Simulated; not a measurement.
**Localised basis functions on twisted h-AlN/h-SiC alternating trilayer, 38.21° (42 atoms)**

Aim: test how closely localised support functions follow the reference on twisted h-AlN/h-SiC alternating trilayer, 38.21° (42 atoms), and at what cost. A setting counts as converged where the r.m.s. difference of forces stays under 1 % of the r.m.s. force.

Method: Kohn-Sham DFT, PBE+D3(BJ), PAW (set soft_2), plane waves.

This is a report of a sequence of runs, with most program output left out.

## (1) Starting point

The cell holds 42 atoms: 14 Al, 14 N, 7 Si and 7 C. Cell: a = 8.242 Å, b = 8.242 Å, c = 20.350 Å, α = 90.0°, β = 90.0°, γ = 120.0°. It derives from AlN and SiC. h-AlN (a = 3.13 Å) under h-SiC (a = 3.1 Å), alternating trilayer, commensurate cell of 7 unit cells a layer, twist 38.21 deg, both strained to the mean lattice constant; facing planes 3.16, 3.19 Å apart; 14 Å of vacuum; layers as built, displaced by a Gaussian of 0.01 Å. Regions: layer 1, 14 atoms (7 Al and 7 N); layer 2, 14 atoms (7 Si and 7 C); layer 3, 14 atoms (7 Al and 7 N). Vacuum lies along c.

Structure file:

```xyz
42
Lattice="8.2415 0.0000 0.0000 -4.1208 7.1373 0.0000 0.0000 0.0000 20.3500" Properties=species:S:1:pos:R:3
Al    0.5781    1.7132    6.9947
N     1.7652    0.3671    6.9976
Al   -0.0021    4.7538    6.9998
N     1.1686    3.4138    6.9882
Al    3.5344    0.6608    6.9833
N     0.6074    6.4576    6.9896
Al    2.9506    3.7504    7.0024
N     4.1218    2.3899    7.0000
Al    2.3591    6.7843    6.9978
N     3.5339    5.4257    6.9882
Al    5.8678    2.7122    7.0130
N     7.0567    1.3650    6.9963
Al   -2.9461    5.7859    7.0305
N    -1.7585    4.4057    7.0126
Si    4.7257    0.6818   10.1544
C     4.1261    2.3912   10.1575
Si    2.3668    2.7096   10.1616
C     1.7477    4.4332   10.1538
Si   -2.3497    6.7880   10.1640
C     1.1804    1.3796   10.1620
Si   -0.0042    4.7551   10.1683
C    -0.5707    6.4611   10.1630
Si   -0.5852    1.6941   10.1483
C    -1.1690    3.4016   10.1699
Si    2.9223    5.7625   10.1538
C     6.4592    0.3349   10.1512
Si    5.2920    3.7308   10.1540
C     4.6889    5.4318   10.1669
Al    0.5899    1.7131   13.3468
N     1.7734    0.3150   13.3510
Al    0.0112    4.7413   13.3628
N     1.1608    3.3894   13.3451
Al    3.5264    0.6696   13.3514
N     0.5866    6.4588   13.3573
Al    2.9638    3.7299   13.3413
N     4.1076    2.3712   13.3341
Al    2.3559    6.7897   13.3437
N     3.5270    5.4405   13.3421
Al    5.8832    2.7097   13.3571
N     7.0792    1.3539   13.3524
Al   -2.9440    5.7581   13.3612
N    -1.7573    4.4242   13.3319
```

What the set-up can't give: Beside vacuum, support functions can miss their usual error bounds without a warning.

## (2) Plane-wave single point

The first run uses the default basis; a harder plane-wave run follows as the reference for the support functions.

Contents of input.yaml:

```yaml
crystal:
  lattice:
    - [8.2415, 0.0, 0.0]
    - [-4.12075, 7.13735, 0.0]
    - [0.0, 0.0, 20.35]
  atoms:
    - { symbol: Al, position: [0.19017, 0.24004, 0.34372] }
    - { symbol: "N", position: [0.2399, 0.05143, 0.34386] }
    - { symbol: Al, position: [0.33277, 0.66604, 0.34397] }
    - { symbol: "N", position: [0.38095, 0.4783, 0.3434] }
    [... 32 atom lines left out ...]
    - { symbol: Al, position: [0.7615, 0.95129, 0.65571] }
    - { symbol: "N", position: [0.80909, 0.76226, 0.65563] }
    - { symbol: Al, position: [0.90368, 0.37965, 0.65637] }
    - { symbol: "N", position: [0.95382, 0.18969, 0.65614] }
    - { symbol: Al, position: [0.04616, 0.80675, 0.65657] }
    - { symbol: "N", position: [0.0967, 0.61986, 0.65513] }
kpoints:
  mp_grid: { grid: [3, 3, 1] }
hamiltonian:
  xc: pbe
  dispersion: d3bj
scf:
  occupations: { method: fermi_dirac, width: 0.025 }
output:
  forces: true
  populations: true
  dos:
    method: { smearing: { sigma: 0.08 } }
    de: 0.1
    projected:
      site_lists:
        Al: [Al]
        C: [C]
        "N": ["N"]
        Si: [Si]
        layer_1: [0, 1, 2, 3, 4, 5, 6, 7, 8, 9, 10, 11, 12, 13]
        layer_2: [14, 15, 16, 17, 18, 19, 20, 21, 22, 23, 24, 25, 26, 27]
        layer_3: [28, 29, 30, 31, 32, 33, 34, 35, 36, 37, 38, 39, 40, 41]
  eigenvalues: true
  write_density: true
  write_potential: true
  volumetric_format: npy
  elf: true
```

Command:

```
$ dft run input.yaml --threads 4 --pin off --max-ram 8192MiB --backend cpu --events-out ev --progress --plain --runs-dir out
```

Elapsed: 93 s, on 4 threads of Arm Neoverse N1, shared host; peak memory 3.1 GiB; 5.7 min of CPU time.

The program notes that the exchange-correlation potential is rough where the density is thin.

Numbers from this run:

```
free energy                                      : -19134.9257 eV
free energy per atom                             : -455.5935 eV/atom
SCF cycles                                       : 8
r.m.s. force component                           : 0.356 eV/Å
longest force                                    : 1.084 eV/Å
Fermi energy                                     : 0.8616 eV
gap (highest filled to lowest empty level) : 1.556 eV
potential in mid-vacuum, over the Fermi level    : 3.96 eV
potential 4.5 Å over the upper face              : 3.943 eV
potential 4.5 Å under the lower face             : 3.979 eV
spilling of the projection                       : 0.01027
```

The r.m.s. force component of 0.36 eV/Å sets the scale for the differences below.

## (3) Plane waves at 750 eV (750 eV)

A harder cutoff gives the support functions a reference with less basis error.

input.yaml, the sections that differ from step 2:

```yaml
output:
  forces: true
  eigenvalues: true
basis:
  ecutwfc: "750 eV"
# crystal, kpoints, hamiltonian, scf: as in step 2
```

Wall time 2.2 min (4 threads); peak memory 5.3 GiB.

Forces differ from the reference by 0.16 meV/Å r.m.s., 0.046 % of their size, well within a tolerance of 1 %; the energy by -2.4 meV/atom. It took 2.2 min and 8 cycles; the reference's time can't be set against it, since the two runs asked for unlike analyses.

## (4) Support functions medium

The cell is solved in localised support functions. The level medium gives here a grid of 48×48×96 points and a radius of 3.87 Å. Besides, the program derives a nominal cutoff of 420 eV for this run, against the reference's 750.

This step: Kohn-Sham DFT, PBE+D3(BJ), PAW (set soft_2), localised support functions (medium).

input.yaml, the sections that differ from step 3:

```yaml
scf:
  occupations: { method: fermi_dirac, width: 0.025 }
  eigensolver: { kind: { support_functions: { accuracy: medium } } }
  mixing: { beta: 0.4 }
  max_iter: 150
# crystal, kpoints, hamiltonian, output: as in step 3
# basis: removed
```

Run time: 5.2 min. Hardware: 4 threads; peak memory 2.7 GiB; 14 min of CPU time.

The program notes that the band table was not solved further than the SCF left it and it switched symmetry off.

Keys that differ from the reference: basis.ecutwfc removed, support_functions.accuracy = "medium", scf.max_iter = 150 and scf.mixing.beta = 0.4.

Forces differ from the reference by 0.19 meV/Å r.m.s., 0.054 % of their size, well within a tolerance of 1 %; the energy by -0.21 meV/atom. It took 2.4 times the reference's time (shared host, so rough). The two runs also began from different starting densities, which bears on cycles and time.

## (5) Support functions low

The level low is asked for. Here it resolves to the same grid and radius as in the run with support functions medium, so the basis is not new. Besides, the program derives a nominal cutoff of 420 eV for this run, against the reference's 750.

This step: Kohn-Sham DFT, PBE+D3(BJ), PAW (set soft_2), localised support functions (low).

input.yaml, the sections that differ from step 4:

```yaml
scf:
  occupations: { method: fermi_dirac, width: 0.025 }
  eigensolver: { kind: { support_functions: { accuracy: low } } }
  mixing: { beta: 0.4 }
  max_iter: 150
# crystal, kpoints, hamiltonian, output: as in step 4
```

Wall time 4.4 min (4 threads); peak memory 2.6 GiB; 13 min of CPU time.

Keys that differ from the reference: basis.ecutwfc removed, support_functions.accuracy = "low", scf.max_iter = 150 and scf.mixing.beta = 0.4.

Forces differ from the reference by 0.23 meV/Å r.m.s., 0.066 % of their size, well within a tolerance of 1 %; the energy by -0.21 meV/atom. It took 2.0 times the reference's time (shared host, so rough). The two runs also began from different starting densities, which bears on cycles and time.

## (6) Support functions high

With localised support functions most steps grow linearly with size, though the diagonalisation grows faster unless the density matrix is cut; this run measures error and cost at this size. The level high gives here a grid of 54×54×120 points and a radius of 4.64 Å. Besides, the program derives a nominal cutoff of 420 eV for this run, against the reference's 750.

This step: Kohn-Sham DFT, PBE+D3(BJ), PAW (set soft_2), localised support functions (high).

input.yaml, the sections that differ from step 5:

```yaml
scf:
  occupations: { method: fermi_dirac, width: 0.025 }
  eigensolver: { kind: { support_functions: { accuracy: high } } }
  mixing: { beta: 0.4 }
  max_iter: 150
# crystal, kpoints, hamiltonian, output: as in step 5
```

Wall time 11 min (4 threads); peak memory 4.7 GiB; 40 min of CPU time.

Keys that differ from the reference: basis.ecutwfc removed, support_functions.accuracy = "high", scf.max_iter = 150 and scf.mixing.beta = 0.4.

Forces differ from the reference by 0.03 meV/Å r.m.s., 0.0084 % of their size, well within a tolerance of 1 %; the energy by -0.16 meV/atom. It took 5.0 times the reference's time (shared host, so rough). The two runs also began from different starting densities, which bears on cycles and time.

## (7) Support functions medium, radius 3.76 Å

The radius confines each support function; a larger one gives more freedom and more work per atom. Besides, the program derives a nominal cutoff of 420 eV for this run, against the reference's 750.

This step: Kohn-Sham DFT, PBE+D3(BJ), PAW (set soft_2), localised support functions (medium).

input.yaml, the sections that differ from step 6:

```yaml
scf:
  occupations: { method: fermi_dirac, width: 0.025 }
  eigensolver: { kind: { support_functions: { accuracy: medium, radius: 3.76 } } }
  mixing: { beta: 0.4 }
  max_iter: 150
# crystal, kpoints, hamiltonian, output: as in step 6
```

It took 3.6 min on 4 threads; peak memory 2.7 GiB; 13 min of CPU time.

Keys that differ from the reference: basis.ecutwfc removed, support_functions.accuracy = "medium", support_functions.radius = 3.76, scf.max_iter = 150 and scf.mixing.beta = 0.4.

Forces differ from the reference by 0.22 meV/Å r.m.s., 0.063 % of their size, well within a tolerance of 1 %; the energy by -0.21 meV/atom. It took 1.6 times the reference's time (shared host, so rough). The two runs also began from different starting densities, which bears on cycles and time.

## (8) Support functions medium, radius 4.07 Å

input.yaml, the sections that differ from step 7:

```yaml
scf:
  occupations: { method: fermi_dirac, width: 0.025 }
  eigensolver: { kind: { support_functions: { accuracy: medium, radius: 4.07 } } }
  mixing: { beta: 0.4 }
  max_iter: 150
# crystal, kpoints, hamiltonian, output: as in step 7
```

Wall time 4 min (4 threads); peak memory 2.9 GiB; 14 min of CPU time.

Keys that differ from the reference: basis.ecutwfc removed, support_functions.accuracy = "medium", support_functions.radius = 4.07, scf.max_iter = 150 and scf.mixing.beta = 0.4.

Forces differ from the reference by 0.20 meV/Å r.m.s., 0.058 % of their size, well within a tolerance of 1 %; the energy by -0.21 meV/atom. It took 1.8 times the reference's time (shared host, so rough). The two runs also began from different starting densities, which bears on cycles and time.

## (9) Support functions medium, radius 4.34 Å

input.yaml, the sections that differ from step 8:

```yaml
scf:
  occupations: { method: fermi_dirac, width: 0.025 }
  eigensolver: { kind: { support_functions: { accuracy: medium, radius: 4.34 } } }
  mixing: { beta: 0.4 }
  max_iter: 150
# crystal, kpoints, hamiltonian, output: as in step 8
```

Wall time 4.8 min (4 threads); peak memory 3.2 GiB; 17 min of CPU time.

Keys that differ from the reference: basis.ecutwfc removed, support_functions.accuracy = "medium", support_functions.radius = 4.34, scf.max_iter = 150 and scf.mixing.beta = 0.4.

Forces differ from the reference by 0.15 meV/Å r.m.s., 0.043 % of their size, well within a tolerance of 1 %; the energy by -0.21 meV/atom. It took 2.2 times the reference's time (shared host, so rough). The two runs also began from different starting densities, which bears on cycles and time.

## (10) Support functions medium, radius 4.65 Å

input.yaml, the sections that differ from step 9:

```yaml
scf:
  occupations: { method: fermi_dirac, width: 0.025 }
  eigensolver: { kind: { support_functions: { accuracy: medium, radius: 4.65 } } }
  mixing: { beta: 0.4 }
  max_iter: 150
# crystal, kpoints, hamiltonian, output: as in step 9
```

Elapsed: 6.3 min, on 4 threads; peak memory 3.5 GiB.

Keys that differ from the reference: basis.ecutwfc removed, support_functions.accuracy = "medium", support_functions.radius = 4.65, scf.max_iter = 150 and scf.mixing.beta = 0.4.

Forces differ from the reference by 0.14 meV/Å r.m.s., 0.039 % of their size, well within a tolerance of 1 %; the energy by -0.21 meV/atom. It took 2.9 times the reference's time (shared host, so rough). The two runs also began from different starting densities, which bears on cycles and time.

## (11) Support functions medium, radius 5.23 Å

input.yaml, the sections that differ from step 10:

```yaml
scf:
  occupations: { method: fermi_dirac, width: 0.025 }
  eigensolver: { kind: { support_functions: { accuracy: medium, radius: 5.23 } } }
  mixing: { beta: 0.4 }
  max_iter: 150
# crystal, kpoints, hamiltonian, output: as in step 10
```

Run time: 10 min. Hardware: 4 threads; peak memory 4.2 GiB; 30 min of CPU time.

Keys that differ from the reference: basis.ecutwfc removed, support_functions.accuracy = "medium", support_functions.radius = 5.23, scf.max_iter = 150 and scf.mixing.beta = 0.4.

Forces differ from the reference by 0.10 meV/Å r.m.s., 0.029 % of their size, well within a tolerance of 1 %; the energy by -0.21 meV/atom. It took 4.7 times the reference's time (shared host, so rough). The two runs also began from different starting densities, which bears on cycles and time.

## (12) Support functions medium, radius 5.81 Å

input.yaml, the sections that differ from step 11:

```yaml
scf:
  occupations: { method: fermi_dirac, width: 0.025 }
  eigensolver: { kind: { support_functions: { accuracy: medium, radius: 5.81 } } }
  mixing: { beta: 0.4 }
  max_iter: 150
# crystal, kpoints, hamiltonian, output: as in step 11
```

Run time: 14 min. Hardware: 4 threads; peak memory 5 GiB; 46 min of CPU time.

Keys that differ from the reference: basis.ecutwfc removed, support_functions.accuracy = "medium", support_functions.radius = 5.81, scf.max_iter = 150 and scf.mixing.beta = 0.4.

Forces differ from the reference by 0.11 meV/Å r.m.s., 0.031 % of their size, well within a tolerance of 1 %; the energy by -0.21 meV/atom. It took 6.4 times the reference's time (shared host, so rough). The two runs also began from different starting densities, which bears on cycles and time.

## (13) Another setting: kpoints.mp_grid.grid = [2, 2, 1] and scf.n_extra_bands = 4

Changed here: kpoints.mp_grid.grid = [2, 2, 1] and scf.n_extra_bands = 4.

This step: Kohn-Sham DFT, PBE+D3(BJ), PAW (set soft_2), plane waves.

input.yaml, the sections that differ from step 12:

```yaml
kpoints:
  mp_grid: { grid: [2, 2, 1] }
scf:
  occupations: { method: fermi_dirac, width: 0.025 }
  n_extra_bands: 4
output:
  forces: true
  populations: true
  dos:
    method: { smearing: { sigma: 0.08 } }
    de: 0.1
    projected:
      site_lists:
        Al: [Al]
        C: [C]
        "N": ["N"]
        Si: [Si]
        layer_1: [0, 1, 2, 3, 4, 5, 6, 7, 8, 9, 10, 11, 12, 13]
        layer_2: [14, 15, 16, 17, 18, 19, 20, 21, 22, 23, 24, 25, 26, 27]
        layer_3: [28, 29, 30, 31, 32, 33, 34, 35, 36, 37, 38, 39, 40, 41]
  eigenvalues: true
# crystal, hamiltonian: as in step 12
```

Run time: 34 s. Hardware: 4 threads; peak memory 3.1 GiB; 2.1 min of CPU time.

Forces differ from the reference by 3.1 meV/Å r.m.s., 0.87 % of their size, within a tolerance of 1 %; the energy by +0.59 meV/atom and the gap by -0.094 eV.

## (14) All settings compared

Each row is set against the plane-wave reference (Kohn-Sham DFT, PBE+D3(BJ), PAW (set soft_2), plane waves; r.m.s. force component 0.356 eV/Å). Energies are set beside the reference only for runs with its functional, potentials and electron count. Times are for 4 threads of Arm Neoverse N1, shared host. The reference's time includes the DOS, ELF and grids, which some other runs skip.

```csv
run,"Δ force, r.m.s. (meV/Å)",share of r.m.s. force (%),Δ energy (meV/atom),Δ gap (eV),cycles,time,host memory (GiB)
reference,-,-,-,-,8,93 s,3.1
plane waves at 750 eV (750 eV),0.164,0.0461,-2.38,1.0e-4,8,2.2 min,5.3
"kpoints.mp_grid.grid = [2, 2, 1] and scf.n_extra_bands = 4",3.10,0.871,0.595,-0.0939,9,34 s,3.1
```

## (15) What each setting buys

Each row is set against the run with plane waves at 750 eV (Kohn-Sham DFT, PBE+D3(BJ), PAW (set soft_2), plane waves; r.m.s. force component 0.356 eV/Å). Energies are set beside the reference only for runs with its functional, potentials and electron count. Times are for 4 threads of Arm Neoverse N1, shared host.

```csv
run,"Δ force, r.m.s. (meV/Å)",share of r.m.s. force (%),Δ energy (meV/atom),Δ gap (eV),cycles,time,host memory (GiB)
reference,-,-,-,-,8,2.2 min,5.3
support functions medium,0.192,0.054,-0.206,-1.0e-4,16,5.2 min,2.7
support functions low,0.234,0.0656,-0.206,-2.0e-4,13,4.4 min,2.6
support functions high,0.03,0.0084,-0.157,0,17,11 min,4.7
"support functions medium, radius 3.76 Å",0.224,0.0629,-0.206,-2.0e-4,15,3.6 min,2.7
"support functions medium, radius 4.07 Å",0.205,0.0576,-0.206,-1.0e-4,14,4 min,2.9
"support functions medium, radius 4.34 Å",0.155,0.0435,-0.206,-1.0e-4,14,4.8 min,3.2
"support functions medium, radius 4.65 Å",0.14,0.0394,-0.206,-1.0e-4,14,6.3 min,3.5
"support functions medium, radius 5.23 Å",0.105,0.0295,-0.206,0,14,10 min,4.2
"support functions medium, radius 5.81 Å",0.111,0.0312,-0.206,0,14,14 min,5.0
```

(Continued in part 2 of 2.)

[Logs are printed without paths, hosts, clocks, repeated set-up lines and the standing remarks that a program may print on its own settings, such as how far it seeks lower states.]

[Hosts, paths, dates, database ids (printed as entryN), source tags and the programs' standing remarks are cut or masked in the printed files.]
